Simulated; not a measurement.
# Fe(100) / 2 layers LiH / Fe(100) under bias, part 2 of 3

Wanted: I(V), the biased transmission and the potential profile of Fe(100) / 2 layers LiH / Fe(100).

unnamed code; plane-wave DFT, PBE+D3(BJ), PAW files, collinear spin; relaxation of a short slab with its lowest layers held; PAW set soft_1 (the session's first sound run).

So far. Step 2 (Relaxing the junction's middle): The largest force component on a free atom ends at 0.012 eV/Å, under the tolerance of 0.03, after 21 steps.

## 3. The bias sweep

Bulk layers are now laid under and over the relaxed middle, so that the leads repeat exactly. The density is solved on a 7×7 mesh with one point along the slab's normal, since vacuum closes the cell; the transmission takes a finer 18×18 mesh, because tunnelling weighs small parts of the zone. The current is taken at 300 K, and the energy step of 0.036 eV resolves that Fermi function; the density is filled with the wider smearing of 0.1 eV, which the coarser mesh needs. The outer part of each lead acts as a reservoir.

This step: plane-wave DFT, PBE, PAW files, collinear spin; density and current solved under bias between two reservoirs (Landauer), middle relaxed in a short slab, bulk layers laid on; PAW set soft_1.

System of this step: Fe(100) / 2 layers LiH / Fe(100). The cell holds 35 atoms: 31 Fe, 2 H and 2 Li. Cell: a = 2.866 Å, b = 2.866 Å, c = 60.222 Å, α = 90.0°, β = 90.0°, γ = 90.0°. It derives from LiH and Fe. Regions: left lead, 16 atoms (16 Fe); barrier, 4 atoms (2 H and 2 Li); right lead, 15 atoms (15 Fe). Vacuum lies along c.

input.yaml reads:

```yaml
crystal:
  lattice:
    - [2.8665, 0.0, 0.0]
    - [0.0, 2.8665, 0.0]
    - [0.0, 0.0, 60.2220095552]
  atoms:
    - { symbol: Fe, position: [0.5, 0.5, 0.1162365728], spin: 3.0 }
    - { symbol: Fe, position: [0.0, 0.0, 0.1400360111], spin: 3.0 }
    - { symbol: Fe, position: [0.5, 0.5, 0.1638354494], spin: 3.0 }
    - { symbol: Fe, position: [0.0, 0.0, 0.1876348877], spin: 3.0 }
    - { symbol: Fe, position: [0.5, 0.5, 0.211434326], spin: 3.0 }
    - { symbol: Fe, position: [0.0, 0.0, 0.2352337643], spin: 3.0 }
    - { symbol: Fe, position: [0.5, 0.5, 0.2590332026], spin: 3.0 }
    - { symbol: Fe, position: [0.0, 0.0, 0.2828326409], spin: 3.0 }
    - { symbol: Fe, position: [0.5, 0.5, 0.3066320791], spin: 3.0 }
    - { symbol: Fe, position: [0.0, 0.0, 0.3304315174], spin: 3.0 }
    - { symbol: Fe, position: [0.5, 0.5, 0.3542309557], spin: 3.0 }
    - { symbol: Fe, position: [0.0, 0.0, 0.378030394], spin: 3.0 }
    - { symbol: Fe, position: [0.5, 0.5, 0.4018298323], spin: 3.0 }
    - { symbol: Fe, position: [0.0, 0.0, 0.4256292706], spin: 3.0 }
    - { symbol: Fe, position: [0.5, 0.5, 0.4505265507], spin: 3.0 }
    - { symbol: Fe, position: [0.0, 0.0, 0.4701620553], spin: 3.0 }
    - { symbol: H, position: [0.0, 0.0, 0.4970910537] }
    - { symbol: Li, position: [0.5, 0.5, 0.4964197808] }
    - { symbol: H, position: [0.5, 0.5, 0.5277783626] }
    - { symbol: Li, position: [0.0, 0.0, 0.5284670251] }
    - { symbol: Fe, position: [0.5, 0.5, 0.5547173255], spin: 3.0 }
    - { symbol: Fe, position: [0.0, 0.0, 0.5743707294], spin: 3.0 }
    - { symbol: Fe, position: [0.5, 0.5, 0.5981701677], spin: 3.0 }
    - { symbol: Fe, position: [0.0, 0.0, 0.621969606], spin: 3.0 }
    - { symbol: Fe, position: [0.5, 0.5, 0.6457690443], spin: 3.0 }
    - { symbol: Fe, position: [0.0, 0.0, 0.6695684826], spin: 3.0 }
    - { symbol: Fe, position: [0.5, 0.5, 0.6933679209], spin: 3.0 }
    - { symbol: Fe, position: [0.0, 0.0, 0.7171673591], spin: 3.0 }
    - { symbol: Fe, position: [0.5, 0.5, 0.7409667974], spin: 3.0 }
    - { symbol: Fe, position: [0.0, 0.0, 0.7647662357], spin: 3.0 }
    - { symbol: Fe, position: [0.5, 0.5, 0.788565674], spin: 3.0 }
    - { symbol: Fe, position: [0.0, 0.0, 0.8123651123], spin: 3.0 }
    - { symbol: Fe, position: [0.5, 0.5, 0.8361645506], spin: 3.0 }
    - { symbol: Fe, position: [0.0, 0.0, 0.8599639889], spin: 3.0 }
    - { symbol: Fe, position: [0.5, 0.5, 0.8837634272], spin: 3.0 }
magnetization:
  spin_polarized: true
kpoints:
  mp_grid: { grid: [7, 7, 1] }
hamiltonian:
  xc: pbe
  pseudopotentials: { kind: paw, paw: { folder: soft_1 } }
scf:
  occupations: { method: fermi_dirac, width: 0.1 }
  max_iter: 80
output:
  current_voltage:
    leads: [[5, 7], [28, 30]]
    bias: [0.25, 0.5, 1.0]
    kmesh: [18, 18]
    de: 0.036
    electrode_ends: [15, 20]
  write_potential: true
  write_density: true
  volumetric_format: npy
  elf: true
```

Launch:

```sh
dft run input.yaml --threads 4 --pin off --max-ram 15360MiB --backend cpu --events-out ev --progress --plain --runs-dir out
```

Numbers of over 12 decimals in the logs are rounded to 6 here.

The log of the run:

```text
[...]
Crystal: 35 atoms, lattice volume = 494.834 Å³
Basis set: ecut = 420 eV, 9685 PW (Γ)
Bands: 359, of which v1, the nominal top of the filled ones, is band 252 counted from 1 (251 counted from 0)
Symmetry: 8 space group operations
[...]
k-points: 10 of 49
[...]
Starting moments: Σ|m| = 93 μB on 31 of 35 sites
[...]
SCF iter   1: F=—  HF=-139336.759848 eV  |F-HF|=—  |Δ(HF+E_count)|=         —  Δρ=1.01e-1 (↑1.01e-1 ↓5.51e-2)  dr2=2.95e2  dr2_m=1.87e1  M=67.926 μB ∫|m|=69.303 μB  β_m=0.30  ethr=3.10e-3  ⟨swp⟩=6.5  Hψ=28421  notcnv=0  defer=524
[...]
SCF iter  19: F=-139334.154401 eV  HF=-139334.154401 eV  |F-HF|=9.81e-8  |Δ(HF+E_count)|=   9.28e-9  Δρ=1.19e-6 (↑1.19e-6 ↓7.61e-7)  dr2=9.93e-8  dr2_m=7.83e-10  M=67.852 μB ∫|m|=71.643 μB  ethr=9.01e-12  ⟨swp⟩=12.4  Hψ=40537  notcnv=0
SCF 1 converged in 19 iterations: F = -139334.154401 eV  dr2 = 9.93e-8
[...]
bias +0 V, iteration  1: dr2 2.79e-1 eV, mean Fermi level 12.4501 eV
bias +0 V, iteration  2: dr2 1.39e-1 eV, mean Fermi level 12.4531 eV
bias +0 V, iteration  3: dr2 3.64e-3 eV, mean Fermi level 12.4486 eV
bias +0 V, iteration  4: dr2 5.78e-4 eV, mean Fermi level 12.4538 eV
bias +0 V, iteration  5: dr2 9.73e-4 eV, mean Fermi level 12.4525 eV
bias +0 V, iteration  6: dr2 5.61e-4 eV, mean Fermi level 12.4532 eV
bias +0 V, iteration  7: dr2 3.65e-4 eV, mean Fermi level 12.4523 eV
bias +0 V, iteration  8: dr2 3.26e-5 eV, mean Fermi level 12.4536 eV
bias +0 V, iteration  9: dr2 1.67e-4 eV, mean Fermi level 12.4534 eV
bias +0 V, iteration 10: dr2 8.96e-5 eV, mean Fermi level 12.4533 eV
bias +0 V, iteration 11: dr2 5.77e-5 eV, mean Fermi level 12.4533 eV
bias +0 V, iteration 12: dr2 4.28e-6 eV, mean Fermi level 12.4534 eV
bias +0 V, iteration 13: dr2 2.89e-7 eV, mean Fermi level 12.4533 eV
bias +0 V, iteration 14: dr2 2.16e-7 eV, mean Fermi level 12.4533 eV
bias +0 V, iteration 15: dr2 5.71e-7 eV, mean Fermi level 12.4534 eV
bias +0 V, iteration 16: dr2 3.11e-8 eV, mean Fermi level 12.4533 eV
bias +0.25 V, iteration  1: dr2 2.83e2 eV, mean Fermi level 12.4583 eV
bias +0.25 V, iteration  2: dr2 5.53e1 eV, mean Fermi level 12.4492 eV
bias +0.25 V, iteration  3: dr2 1.98e-1 eV, mean Fermi level 12.4460 eV
bias +0.25 V, iteration  4: dr2 4.40e-1 eV, mean Fermi level 12.4524 eV
bias +0.25 V, iteration  5: dr2 1.71e-1 eV, mean Fermi level 12.4388 eV
bias +0.25 V, iteration  6: dr2 7.92e-2 eV, mean Fermi level 12.4528 eV
bias +0.25 V, iteration  7: dr2 1.63e-1 eV, mean Fermi level 12.4458 eV
bias +0.25 V, iteration  8: dr2 4.05e-2 eV, mean Fermi level 12.4488 eV
bias +0.25 V, iteration  9: dr2 1.05e-3 eV, mean Fermi level 12.4483 eV
bias +0.25 V, iteration 10: dr2 3.70e-3 eV, mean Fermi level 12.4496 eV
bias +0.25 V, iteration 11: dr2 2.56e-3 eV, mean Fermi level 12.4497 eV
bias +0.25 V, iteration 12: dr2 6.17e-4 eV, mean Fermi level 12.4496 eV
bias +0.25 V, iteration 13: dr2 3.25e-4 eV, mean Fermi level 12.4495 eV
bias +0.25 V, iteration 14: dr2 9.58e-4 eV, mean Fermi level 12.4497 eV
bias +0.25 V, iteration 15: dr2 4.87e-4 eV, mean Fermi level 12.4491 eV
bias +0.25 V, iteration 16: dr2 1.79e-4 eV, mean Fermi level 12.4495 eV
bias +0.25 V, iteration 17: dr2 3.32e-5 eV, mean Fermi level 12.4494 eV
bias +0.25 V, iteration 18: dr2 1.24e-5 eV, mean Fermi level 12.4494 eV
bias +0.25 V, iteration 19: dr2 1.36e-6 eV, mean Fermi level 12.4494 eV
bias +0.25 V, iteration 20: dr2 2.38e-6 eV, mean Fermi level 12.4495 eV
bias +0.25 V, iteration 21: dr2 3.06e-6 eV, mean Fermi level 12.4494 eV
bias +0.25 V, iteration 22: dr2 1.01e-6 eV, mean Fermi level 12.4494 eV
bias +0.25 V, iteration 23: dr2 5.90e-7 eV, mean Fermi level 12.4494 eV
bias +0.25 V, iteration 24: dr2 5.97e-7 eV, mean Fermi level 12.4495 eV
[...]
bias +1 V, iteration 10: dr2 7.59e-4 eV, mean Fermi level 12.4388 eV
bias +1 V, iteration 11: dr2 1.65e-4 eV, mean Fermi level 12.4384 eV
bias +1 V, iteration 12: dr2 8.14e-5 eV, mean Fermi level 12.4386 eV
bias +1 V, iteration 13: dr2 2.62e-5 eV, mean Fermi level 12.4386 eV
bias +1 V, iteration 14: dr2 2.63e-5 eV, mean Fermi level 12.4387 eV
bias +1 V, iteration 15: dr2 1.48e-5 eV, mean Fermi level 12.4387 eV
bias +1 V, iteration 16: dr2 7.43e-6 eV, mean Fermi level 12.4387 eV
bias +1 V, iteration 17: dr2 8.52e-6 eV, mean Fermi level 12.4387 eV
bias +1 V, iteration 18: dr2 1.48e-6 eV, mean Fermi level 12.4387 eV
bias +1 V, iteration 19: dr2 2.29e-6 eV, mean Fermi level 12.4387 eV
bias +1 V, iteration 20: dr2 1.32e-7 eV, mean Fermi level 12.4387 eV
bias +1 V, iteration 21: dr2 2.99e-8 eV, mean Fermi level 12.4387 eV
transmission: 363 of 3630 steps passed
transmission: 726 of 3630 steps passed
[...]
transmission: 4070 of 4070 steps passed
[...]
SCF converged after 19 iterations
Magnetization: 67.8522 μB (285.9261 up, 218.0739 down)
Absolute magnetization: 71.6758 μB (∫|ρ↑−ρ↓|, with the PAW one-centre terms)
[...]
Per-site moments (μB) at R_I (Å): [(2.983226, 1.024016), (2.415786, 1.024016), (2.412467, 1.024016), (2.294006, 1.024016), (2.295281, 1.024016), (2.276729, 1.024016), (2.275909, 1.024016), (2.273482, 1.024015), (2.273451, 1.024015), (2.279794, 1.024016), (2.264244, 1.024016), (2.303036, 1.024016), (2.323593, 1.024016), (2.412943, 1.024016), (2.047394, 0.967987), (0.461691, 0.668959), (-0.00701084, 0.668959), (-0.0059 [...]
Free energy (F): -139334.154401 eV
[...]
Internal energy: -139333.088748 eV  (E = F + TS)
E sigma→0 (E₀):  -139333.621574 eV
Entropy (-TS):   -1.065652 eV (-30.447 meV/atom)
Fermi energy:    12.446200 eV
[...]
--- Band table (eV; the first three rows and the last of 20) ---
  k-point 0 ↑: bands = [... 248 lower, 11.3421, 11.3557, 11.3934, 11.4017, 11.4019, 11.4082, 11.4307, 11.4428, ... 103 higher]
  k-point 1 ↑: bands = [... 248 lower, 11.2875, 11.3044, 11.3570, 11.3929, 11.3961, 11.3974, 11.3976, 11.4119, ... 103 higher]
  k-point 2 ↑: bands = [... 248 lower, 11.2975, 11.2986, 11.3094, 11.3107, 11.3193, 11.3400, 11.3447, 11.4012, ... 103 higher]
  k-point 9 ↓: bands = [... 248 lower, 14.2533, 14.2685, 14.2726, 14.2941, 14.3610, 14.3671, 14.3718, 14.3796, ... 103 higher]
--- Current–voltage curve ---
  leads      : [5, 7] from 7.00 to 25.63 and [28, 30] from 34.59 to 53.22 Å, reservoirs outside 18.86 and 41.37
  electrodes : end at 28.31 and 33.41 Å
  density    : 379 bands, filled at a thermal energy of 1.000e-1 eV; current at 300 K
  bias (V)   current (A)   every other point   every other energy   edges, levels   drop (V)   electrons moved   misfit (meV)   iterations
        +0      0.0000e0            0.0000e0             0.0000e0        0.0000e0     +0.000            0.00e0           44.4   16
     +0.25     1.0028e-6           1.2373e-6            1.0036e-6       2.1577e-8     +0.239           4.10e-3           43.7   25
      +0.5     2.0526e-6           2.2963e-6            2.0538e-6       5.2278e-8     +0.485           9.02e-3           43.6   23
        +1     5.2377e-6           5.3739e-6            5.2127e-6       2.7023e-7     +0.965           1.83e-2           43.1   21
  At 0 V the conductance is 4.6186e-6 S, 5.6209e13 S/m².
```

The job ended after 1.7 h (4 threads of Arm Neoverse V1, shared host; peak memory 6.6 GiB).

Numbers from this step:

| Item | Value |
| --- | --- |
| free energy | -139334.1544 eV |
| energy at zero smearing | -139333.6216 eV |
| Fermi energy | 12.45 eV |
| magnetization | 67.85 μB |
| absolute magnetization | 71.68 μB |
| conductance at 0 V | 5.62e13 S/m² |
| conductance at 0 V per cell | 0.05961 G₀ |
| current at 0.25 V | 1.00e-6 A |
| voltage drop at 0.25 V | 0.2392 V |
| current at 0.5 V | 2.05e-6 A |
| voltage drop at 0.5 V | 0.4849 V |
| current at 1 V | 5.24e-6 A |
| voltage drop at 1 V | 0.9651 V |
| cell area | 8.217 Å² |
| I/V at the lowest positive bias, per cell | 0.05177 G₀ |

Cell area 8.217 Å². Current through one cell against bias:

| bias (V) | I (μA) | current ampere up (μA) | current_ampere down (μA) |
| --- | --- | --- | --- |
| 0.000 | 0 | 0 | 0 |
| 0.250 | 1.00 | 0.645 | 0.358 |
| 0.500 | 2.05 | 1.63 | 0.419 |
| 1.000 | 5.24 | 4.92 | 0.319 |

Curves for up to five of the biases; the window between the two Fermi levels is ±V/2. Table of transmission per spin, zone mean, spin up by energy, zero at the mean Fermi level; read off at these points:

```csv
energy (eV),0 V,0.25 V,0.5 V,1 V
-0.792,-,-,-,0.0326
-0.684,-,-,-,0.0186
-0.576,-,-,-,0.0235
-0.468,-,-,0.0493,0.0293
-0.324,-,0.0598,0.0573,0.0497
-0.252,0.104,0.0602,0.0549,0.0694
-0.216,0.0982,0.0677,0.0531,0.0679
-0.108,0.0762,0.0644,0.0565,0.111
0.000,0.0672,0.0602,0.0616,0.281
0.108,0.0858,0.0706,0.0654,0.180
0.216,0.103,0.0933,0.204,0.146
0.324,-,0.240,0.193,0.123
0.468,-,-,0.175,0.126
0.576,-,-,-,0.144
0.684,-,-,-,0.148
0.792,-,-,-,0.209
```

Curves for up to five of the biases; the window between the two Fermi levels is ±V/2. Table of transmission per spin, zone mean, spin down by energy, zero at the mean Fermi level; read off at these points:

```
energy (eV)     0 V   0.25 V    0.5 V      1 V
     -0.792       -        -        -   0.0289
     -0.684       -        -        -   0.0414
     -0.576       -        -        -   0.0208
     -0.468       -        -   0.0405   0.0125
     -0.324       -   0.0591   0.0233   0.0138
     -0.252  0.0692   0.0521   0.0209   0.0178
     -0.216  0.0671   0.0502   0.0245   0.0135
     -0.108  0.0457   0.0330   0.0374  0.00442
      0.000  0.0424   0.0441   0.0246  0.00576
      0.072  0.0482   0.0360   0.0233  0.00351
      0.108  0.0476   0.0341  0.00883  0.00357
      0.216  0.0334   0.0208  0.00673  0.00383
      0.324       -  0.00779  0.00169  0.00342
      0.468       -        -  0.00304  0.00645
      0.576       -        -        -  0.00749
      0.684       -        -        -   0.0281
      0.792       -        -        -   0.0756
```

The open channels of the leads at 0 V, zone mean by energy, zero at the Fermi level:

```csv
energy (eV),channels left up,channels_left down,channels right up,channels_right down
-0.288,2.19,1.19,2.17,1.18
-0.252,2.20,1.13,2.10,1.13
-0.216,2.17,1.10,2.17,1.10
-0.180,2.20,1.03,2.15,1.03
-0.144,2.18,1.03,2.18,1.03
-0.108,2.10,0.994,2.10,0.994
-0.072,2.07,0.969,2.02,0.969
-0.036,2.02,0.858,2.06,0.858
0.000,1.93,0.883,1.88,0.883
0.036,1.91,0.870,1.86,0.870
0.072,1.76,0.815,1.76,0.815
0.108,1.54,0.796,1.54,0.796
0.144,1.44,0.846,1.44,0.846
0.180,1.23,0.883,1.24,0.883
0.216,1.21,0.907,1.23,0.907
0.252,1.16,0.858,1.13,0.858
0.288,1.10,0.895,1.10,0.895
```

Hartree potential energy less that at 0 V, planar mean against z:

```
z (Å)  0.25 V (eV)  0.5 V (eV)  1 V (eV)
    0     -0.00337    -0.00612   -0.0123
    2       0.0442      0.0891     0.178
    4       0.0910       0.182     0.365
    6        0.122       0.244     0.489
    8        0.121       0.243     0.485
   10        0.121       0.242     0.484
   12        0.120       0.241     0.481
   14        0.119       0.239     0.475
   16        0.117       0.236     0.469
   18        0.116       0.235     0.464
   20        0.116       0.234     0.462
   22        0.116       0.234     0.461
   24        0.114       0.231     0.456
   26        0.113       0.230     0.461
   28        0.108       0.221     0.451
   30       0.0615       0.133     0.288
   32      -0.0594      -0.140    -0.294
   34       -0.115      -0.231    -0.444
   36       -0.116      -0.241    -0.490
   38       -0.119      -0.245    -0.493
   40       -0.123      -0.250    -0.503
   42       -0.124      -0.251    -0.503
   44       -0.126      -0.252    -0.504
   46       -0.127      -0.254    -0.507
   48       -0.128      -0.255    -0.509
   50       -0.129      -0.257    -0.512
   52       -0.129      -0.257    -0.514
   54       -0.130      -0.260    -0.519
   56       -0.103      -0.205    -0.410
   58      -0.0564      -0.112    -0.223
   60     -0.00867     -0.0167   -0.0335
```

Spin density in the ca plane at fractional y = 0.500, with atoms of Fe and Li and H within 0.2 Å of it.

Ten even steps from '0' (0.0 e/Å³) to '9' (4.0 e/Å³), each cell a mean:
```
00000000000000000000000000000000000000000000
00000000000000000000000000000000000000000000
24100000341000003310000000000000011000002410
69400002793000026830000000000000012000016940
47300001562000015620000000000000012000014730
11000000110000001100000000000000000000001100
00000000000000000000000000000000000000000000
00000000000000000000000000000000000000000000
```
Columns run along c (16.0 Å, from fractional 0.35 to 0.62 of the cell), rows up along a (2.9 Å). Atoms in or near the plane, at fractional coordinates: Fe at (0.35, 0.50), Fe at (0.40, 0.50), Fe at (0.45, 0.50), Li at (0.50, 0.50), H at (0.53, 0.50), Fe at (0.55, 0.50), Fe at (0.60, 0.50).

ELF in the ca plane at fractional y = 0.500, with atoms of Fe and Li and H within 0.2 Å of it. It is the smooth field of the valence electrons, not physical close to the nuclei.

Values in units of 1e-1, 5 rows by 16 columns, each cell a mean:
```
2.9 3.3 2.1 3.4 3.5 1.2 1.6 4.0 2.5 2.7 3.4 2.0 3.1 3.3 2.0 3.3
2.6 2.8 4.2 2.7 2.5 2.6 4.3 8.3 3.3 3.3 2.7 4.3 2.6 2.6 4.4 2.6
3.3 2.5 6.7 2.9 1.9 7.2 5.0 9.1 4.7 4.6 2.4 7.0 2.7 2.5 7.2 2.5
2.4 3.1 2.7 2.7 2.9 0.8 3.4 7.3 2.5 2.6 3.0 2.8 2.6 2.8 2.9 2.8
3.3 3.3 2.7 3.7 3.6 1.7 1.2 2.7 3.1 3.3 3.4 2.6 3.4 3.4 2.7 3.4
```
Columns run along c (16.0 Å, from fractional 0.41 to 0.67 of the cell), rows up along a (2.9 Å). Atoms in or near the plane, at fractional coordinates: Fe at (0.45, 0.50), Li at (0.50, 0.50), H at (0.53, 0.50), Fe at (0.55, 0.50), Fe at (0.60, 0.50), Fe at (0.65, 0.50).

Electrostatic potential energy in the ca plane at fractional y = 0.500, with atoms of Fe and Li and H within 0.2 Å of it. With pseudopotentials it is smooth inside the atoms' cores, unlike the true potential.

Ten even steps from '0' (-45 eV) to '9' (14 eV), each cell a mean:
```
99999999999999999999999999999999999999999999
65799998657999986579999989999999865799986579
21379994113899841138999756899888511379952127
00159982001699820016998534798458300169840005
00169983002799830027999645898678400269841016
43589996335899963358999878999999743589974358
88999999889999998899999999999999988999998889
99999999999999999999999999999999999999999999
```
Columns run along c (16.0 Å, from fractional 0.35 to 0.62 of the cell; values clipped at the 3rd and 97th percentile), rows up along a (2.9 Å). Atoms in or near the plane, at fractional coordinates: Fe at (0.35, 0.50), Fe at (0.40, 0.50), Fe at (0.45, 0.50), Li at (0.50, 0.50), H at (0.53, 0.50), Fe at (0.55, 0.50), Fe at (0.60, 0.50).

The biased cycles converged, and the potential of a lead differs from one period to the next by at most 44 meV, within some hundredths of an eV as wanted.

By hand: at 1 V the transmission averages 0.0680 per spin between −V/2 and V/2, so I ≈ G0 T V = 7.748×10⁻⁵ S × 0.0680 × 1 V = 5.3e-6 A, against 5.2e-6 A from the program's sum.

## 4. Differences of the sweep

This step: plane-wave DFT, PBE, PAW files, collinear spin; density and current solved under bias between two reservoirs (Landauer), differences of the sweep; PAW set soft_1.

Table of dI/dV by differences by bias:

```
bias (V)  dI/dV by differences (G0 a cell)
   0.125                            0.0518
   0.375                            0.0542
   0.750                            0.0822
```

(Part 2 of 3 ends here.)

[Logs are printed without paths, hosts, clocks, repeated set-up lines and the standing remarks that a program may print on its own settings, such as how far it seeks lower states.]

[Hosts, paths, dates, database ids (printed as entryN), source tags and the programs' standing remarks are cut or masked in the printed files.]
